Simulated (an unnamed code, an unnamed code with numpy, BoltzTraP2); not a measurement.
# LiLuS2 (invented, CuAu-ordered zincblende type): Seebeck coefficient, 900 K against p-type doping, fitted and tested on a withheld row

System: LiLuS2 (invented, CuAu-ordered zincblende type), 1 Li, 1 Lu and 2 S in the cell, space group P-4m2. Cell as run: a = 4.158, b = 4.158, c = 5.472 Å, angles 90.0, 90.0, 90.0°, 4 atoms. From the study “Band extrema and thermoelectric coefficients of LiLuS2 (invented, CuAu-ordered zincblende type)”.

Method: DFT PBEsol, scalar-relativistic, plane waves, PAW (unnamed code). Settings shared by all rows: cutoff 420 eV. Semilocal functionals usually give gaps that are too small, and light masses that are too light along with them. Spin–orbit coupling is left out, which can shift and split bands of the heavier elements. The structure was built on a prototype and is not known to exist; its stability against other structures was not tested.

Boltzmann transport in rigid bands with a constant relaxation time, without phonon drag. Mean of the diagonal.

Computed values, one withheld:

```
p-type doping (cm⁻³)  Seebeck coefficient, 900 K (μV/K)
            1.000e17                                  ?
            1.000e18                              829.2
            3.000e18                              734.5
            1.000e19                              630.8
            3.000e19                              536.2
            1.000e20                              432.9
            3.000e20                              339.3
            1.000e21                              239.0
```

Choose a law, fit it, and give the withheld Seebeck coefficient, 900 K (p-type doping = 1.000e17 cm⁻³).

**Law.** For a non-degenerate semiconductor the Seebeck coefficient moves by (k/e) ln 10 = 198 μV/K for each decade of carriers, a straight line in log10 n. Only rows with |S| over 200 μV/K (a picked bound, near the onset of degeneracy) and past any maximum of |S| are used. In symbols, S = c0 + c1 log10 n, with Seebeck coefficient, 900 K in μV/K.

**Fit.** Least squares on 7 rows: the means are 19.4901 for log10 n and 534.557 for the value; the sums about the means are Sxx = 7.00091 and Sxy = -1379.6. So c1 = Sxy/Sxx = -197.06 and c0 = 534.557 − c1 × 19.4901 = 4375.28.

```
p-type doping (cm⁻³)  log10 n  computed     fit  computed − fit
            1.000e18       18     829.2  828.20            1.00
            3.000e18   18.477     734.5  734.20            0.30
            1.000e19       19     630.8  631.14           -0.34
            3.000e19   19.477     536.2  537.14           -0.94
            1.000e20       20     432.9  434.08           -1.18
            3.000e20   20.477     339.3  340.08           -0.78
            1.000e21       21     239.0  237.02            1.98
```

The slope is -197 μV/K a decade, 99 % of the non-degenerate 198.

**Prediction.** At p-type doping = 1.000e17 cm⁻³, log10 n = 17, so the law predicts 1025.26 μV/K. The computed value is 1027.6 μV/K, 2.34 above the prediction (0.2 % of it). The row lies beyond the fitted rows, so this is an extrapolation. The miss is 2.2 times the rms residual of the fit, 1.07.

Measured cost of this study's runs, whether or not they are used above (unnamed code, PBEsol, LiLuS2, 4 atoms, cutoff 420 eV), all on 2 threads of Arm Neoverse V2, shared host:

| run | k-mesh | dense mesh | runs | wall time |
| --- | --- | --- | --- | --- |
| SCF | 4×4×4 | – | 1 | 2.6 s |
| cell relaxation | 6×6×4 | – | 3 | 15 to 26 s each |
| SCF, dense-mesh levels and bands, from a saved state | 6×6×4 | 14×14×10 | 1 | 26 s |
| SCF and states at listed k-points, from a saved state | 6×6×4 | – | 3 | 6.9 to 23 s each |

[Launcher and loader lines and one remark on files are left out of these logs.]

[Logs are printed without paths, hosts, clocks, repeated set-up lines and the standing remarks that a program may print on its own settings, such as how far it seeks lower states.]

[Hosts, paths, dates, database ids (printed as entryN), source tags and the programs' standing remarks are cut or masked in the printed files.]
